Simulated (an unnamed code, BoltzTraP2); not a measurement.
## GeCl2 (invented, CdI2 type): polar coupling, polarons and model mobilities: linear response at Γ

unnamed code; DFT PBEsol, scalar-relativistic, plane waves, PAW.

Polar scattering is set by the two dielectric constants and the longitudinal optical modes, which linear response at the zone centre gives.

input.yaml reads:

```yaml
crystal:
  lattice:
    - [3.8521394592, 0.0, 0.0]
    - [-1.9260697296, 3.3360506306, 0.0]
    - [0.0, 0.0, 6.2810693969]
  atoms:
    - { symbol: Ge, position: [0.0, 0.0, 0.0] }
    - { symbol: Cl, position: [0.3333333333, 0.6666666667, 0.2336128211] }
    - { symbol: Cl, position: [0.6666666667, 0.3333333333, 0.7663871789] }
kpoints:
  mp_grid: { grid: [9, 9, 6] }
hamiltonian:
  xc: pbesol
scf:
  occupations: { method: fixed }
output:
  eigenvalues: true
phonons:
  method: dfpt
  dielectric: true
  rigid_motions: translations
```

On the command line:

```
> dft run input.yaml --threads 2 --pin off --max-ram 5120MiB --backend cpu --events-out ev --progress --plain --runs-dir out
```

Q: Predict the Born charge.

Neutrality makes the Born charges add up to zero. The most electronegative element, Cl, alone carries negative charge. Symmetry leaves 2 kinds of site among the 3 atoms, and equivalent atoms share their principal values.

ε∞:

```
5.18 0.00 0.00
0.00 5.18 0.00
0.00 0.00 3.09
```

ε₀ (ions relaxed, fixed cell):

```
120.6   0.0   0.0
  0.0 120.6   0.0
  0.0   0.0   3.6
```

Born charge (rows field, columns displacement) (e), principal values of the symmetric part by kind of site:

```csv
atom,atoms with these values,low,middle,high,mean
Ge1,1,1.35,4.25,4.25,3.28
Cl2,2,-2.12,-2.12,-0.68,-1.64
```

In full for Cl2:

```
-2.12  0.00  0.00
 0.00 -2.12  0.00
 0.00  0.00 -0.68
```

Transverse modes. Lines of the infrared spectrum (strongest = 100):

```csv
position (cm⁻¹),label,"IR intensity ((D/A)^2/amu), degenerate modes summed, relative"
52,Eu,100
159,Eg,0.0
197,A1g,0.0
238,A2u,5.1
```

No LO-TO term; unit eigenvectors of the mass-weighted matrix. The modes at Γ (shares of kinetic energy by element, %):

```csv
mode,frequency (cm⁻¹),symmetry,Ge %,Cl %
1,0.0,-,51,49
2,0.0,-,51,49
3,0.0,-,51,49
4,51.5,Eu,49,51
5,51.5,Eu,49,51
6,159.1,Eg,0,100
7,159.1,Eg,0,100
8,197.2,A1g,0,100
9,238.5,A2u,49,51
```

Displacements in mode 5 (51.5 cm⁻¹), the largest set to 1:
```
Ge1  0.00  0.98  0.00
Cl2  0.00 -1.00  0.00
Cl3  0.00 -1.00  0.00
```

Displacements in mode 7 (159.1 cm⁻¹), the largest set to 1:
```
Ge1  0.00  0.00  0.00
Cl2  0.00 -1.00  0.00
Cl3  0.00  1.00  0.00
```

The run (unnamed code, DFPT phonons, PBEsol, GeCl2, 3 atoms, k-mesh 9×9×6, cutoff 420 eV) took 2 min on 2 threads of Arm Neoverse V2, shared host.

[Launcher and loader lines and one remark on files are left out of these logs.]

[Logs are printed without paths, hosts, clocks, repeated set-up lines and the standing remarks that a program may print on its own settings, such as how far it seeks lower states.]

[Hosts, paths, dates, database ids (printed as entryN), source tags and the programs' standing remarks are cut or masked in the printed files.]
